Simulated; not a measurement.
# Sc (model cell, started as body-centred cubic), mode at q = (0, 0, -0.5) of 96.9i cm⁻¹, pattern of space group no. 63: energy from the parent against largest atomic shift, fitted and tested on a withheld row

System: Sc (model cell, started as body-centred cubic), mode at q = (0, 0, -0.5) of 96.9i cm⁻¹, pattern of space group no. 63, 2 Sc in the cell. Cell as run: a = 3.141, b = 3.141, c = 5.129 Å, angles 90.0, 90.0, 109.5°, 2 atoms. From the study “What Sc (model cell, started as body-centred cubic) distorts into”.

Method: DFT PBEsol, scalar-relativistic, plane waves, PAW; PAW set soft_1. Settings shared by all rows: cutoff 420 eV, Methfessel-Paxton occupations, smearing width 0.2 eV. Each path keeps the symmetry of its pattern, so a lower phase may lie along a pattern not tried. The starting cell was built on a prototype and not taken from a measurement, so the phase need not exist.

Results; the value marked ? is withheld:

```
largest atomic shift (Å)  energy from the parent (meV/atom)
                       0                                0.0
                    0.04                               -1.2
                    0.08                               -4.8
                    0.14                              -14.3
                    0.22                              -27.2
                    0.32                              -29.7
                    0.45                                  ?
                     0.6                               91.8
```

**Question.** What energy from the parent should the row at largest atomic shift = 0.45 Å hold? Fit a suitable law to the other rows.

**Law.** Measured from the parent, where it is zero, the energy is expanded in even powers of the amplitude, as for a mode whose two signs are alike. In symbols, E = c2 u² + c4 u⁴ + c6 u⁶, with energy from the parent in meV/atom.

**Fit.** Least squares on 6 rows gives c2 = -848.691, c4 = 6402.9 and c6 = -9269.69.

```csv
largest atomic shift (Å),computed,fit,computed − fit
0.04,-1.2,-1.34,0.14
0.08,-4.8,-5.17,0.37
0.14,-14.3,-14.24,-0.06
0.22,-27.2,-27.13,-0.07
0.32,-29.7,-29.72,0.02
0.6,91.8,91.80,0.00
```

The quadratic term is negative, so the parent is unstable along this mode; the fit's minimum lies at u = 0.283 Å, 31.7 meV/atom down.

**Prediction.** At largest atomic shift = 0.45 Å the law predicts 13.73 meV/atom. The computed value is 0.7 meV/atom, 13.03 below the prediction. The row lies between fitted rows, so this is an interpolation. The miss is 78 times the rms residual of the fit, 0.17.

So the prediction fails: the law follows the fitted rows but not this one.

Wall times in the study that this comes from, which may hold more runs than are used here (PBEsol, Sc, cutoff 420 eV), all on 8 threads of Arm Neoverse V2, shared host:

| run | atoms | k-mesh | q-mesh | runs | wall time |
| --- | --- | --- | --- | --- | --- |
| SCF | 1 | 8×8×8 | – | 1 | 0.73 s |
| cell relaxation | 1 | 16×16×16 | – | 2 | 1.1 to 1.4 s each |
| DFPT phonons | 1 | 16×16×16 | 4×4×4 | 1 | 49 s |
| SCF | 2 | 14×14×8 | – | 8 | 1.2 to 1.6 s each |

[Logs are printed without paths, hosts, clocks, repeated set-up lines and the standing remarks that a program may print on its own settings, such as how far it seeks lower states.]

[Hosts, paths, dates, database ids (printed as entryN), source tags and the programs' standing remarks are cut or masked in the printed files.]
